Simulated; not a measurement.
Records of electronic-structure calculations.

**Generalised stacking fault on (111) (glide set) of a Ge-Sn solid solution (48 atoms): cost and accuracy of settings**

The cell holds 48 atoms: 34 Ge and 14 Sn. Its edges and angles: a = 8.334 Å, b = 7.218 Å, c = 20.867 Å, α = 90.0°, β = 79.5°, γ = 90.0°. It derives from Ge and Sn. diamond-structure Ge (a = 5.8932 A), cell with z along [111], 2 x 1 x 2 periods; the third cell vector is tilted by 0.917 of 1/2[1-10] and lengthened by 0.1 A, so the cell holds one fault (glide set); displaced by a Gaussian of 0.01 A; 14 of 48 Ge sites given to Sn at random (lattice constant by Vegard's rule between Ge and Sn). The structure's axis is c.

| Quantity | Value |
| --- | --- |
| method | Kohn-Sham DFT, PBE, PAW (set soft_2), plane waves (and 5 further levels or steps) |
| program | unnamed code |
| settings of one run | cutoff 420 eV, 2×2×1 k-mesh, Gaussian occupations, smearing width 0.05 eV, threads 4, repeats 1×1×1 |
| cost | 10 runs, 18 min in all on 4 threads of Arm Neoverse V1, shared host (the runs of this entry) |
| notes | The program’s warnings: slots ram shed. At 48 atoms the fastest of the runs at a preset level, support functions low, takes roughly 1.2 times the time of plane waves (whose run also made extra analyses, so the like-for-like ratio is larger), in 11 SCF cycles against 8. The geometry was built by rule, was displaced at random and isn’t relaxed at this level: its force components are 1.1 eV/Å r.m.s. The host structure and its lattice constant were typed by rule, without a check against the phase diagram. |
| free energy per atom | -4799.1362 eV/atom |
| density | 5.559 g/cm³ |
| pressure | 5.836 GPa |
| r.m.s. force component | 1.059 eV/Å |
| wall time of the 10 DFT runs | 18 min |

No finished run tests a higher cutoff or a denser k-mesh on its own, so convergence there is open, and in a cell without a clear gap sampling can be the largest error. Of the numerical variants, support functions medium (0.039 %) and support functions low (0.041 %) stay within 1 % of the reference; cutoff 250 eV (3.1 %) and Γ point alone (24 %) lie over 1 %. Among the changes of functional, dispersion, potentials or spin set against this reference that can be judged, dispersion D3(BJ) moves the forces most, by 53 meV/Å r.m.s. (5.0 %). Left aside here: spin polarised (0.01 meV/Å).

[Hosts, paths, dates, database ids (printed as entryN), source tags and the programs' standing remarks are cut or masked in the printed files.]
